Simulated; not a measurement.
# Calculated records

Some values are withheld and marked by numbers in brackets.

```json
{"subject": "Phonon-limited resistivity of IrPt in the L11 ordering", "lattice_ang": [[3.8537, 1.9073, 1.9073], [1.9073, 3.8537, 1.9073], [1.9073, 1.9073, 3.8537]], "atoms": [["Ir", 0.0, 1.0, 1.0], ["Pt", 0.5, 0.5, 0.5]], "method": "DFT PBEsol, scalar-relativistic, plane waves, PAW", "program": "unnamed code", "settings_of_one_run": "cutoff 420 eV, 9×9×9 k-mesh, Methfessel-Paxton occupations, smearing width 0.2 eV, 18×18×18 scattering mesh, 3×3×3 q-mesh", "cost": "8 runs, 47 min in all on 4 threads of Arm Neoverse N1, shared host (the runs of this entry)", "notes": "The structure was built from a prototype and need not be the compound’s stable phase. The program’s warnings: eigensolver not converged. No spin–orbit coupling, which matters for Ir and Pt. The structure is a hand-built model. By the run’s own test, which takes the component that moves most, the resistivity at 300 K moves by 10 % between its two finest scattering meshes, so it is not converged. In the run quoted no mode is imaginary at the wavevectors of the 3×3×3 mesh; wavevectors off that mesh are interpolated. Only scattering by harmonic phonons counts; impurities, grain boundaries and thermal expansion are left out. The structure was built by hand as an ordered model, and its stability against other phases was not tested.", "results": {"run": "PBEsol, q 3×3×3, k 9×9×9, scattering 18×18×18", "coupling_constant_lambda": "[1]", "log_mean_phonon_energy_omega_log": "14.7 meV", "states_at_the_fermi_level": "1.24 states/eV/spin/cell", "resistivity_at_300_k_principal_values": "6.82, 8.32, 8.32 μΩ cm", "drude_plasma_energy": "8.63 eV", "resistivity_times_mean_free_path": "4.18 × 10⁻¹⁶ Ω m²", "hall_coefficient_at_300_k": "1.3 × 10⁻¹¹ m³/C", "change_between_its_two_finest_scattering_meshes": "λ 8 %, resistivity at 300 K 10 %", "time_of_that_run": "33 min", "mean_coupling_lambda_at_the_supercell_s_wavevectors_pbesol_k_10x10x10_width_0p298_ev": "0.508"}}
```

**Question.** What are the withheld values?

[1] coupling constant λ (IrPt in the L11 ordering): 0.450. On the last rung that gave a resistivity at the base settings (q 3×3×3, k 9×9×9, scattering 18×18×18), IrPt in the L11 ordering has λ = 0.45 and a phonon-limited resistivity of 7.82 μΩ cm at 300 K.

[Logs are printed without paths, hosts, clocks, repeated set-up lines and the standing remarks that a program may print on its own settings, such as how far it seeks lower states.]

[Hosts, paths, dates, database ids (printed as entryN), source tags and the programs' standing remarks are cut or masked in the printed files.]
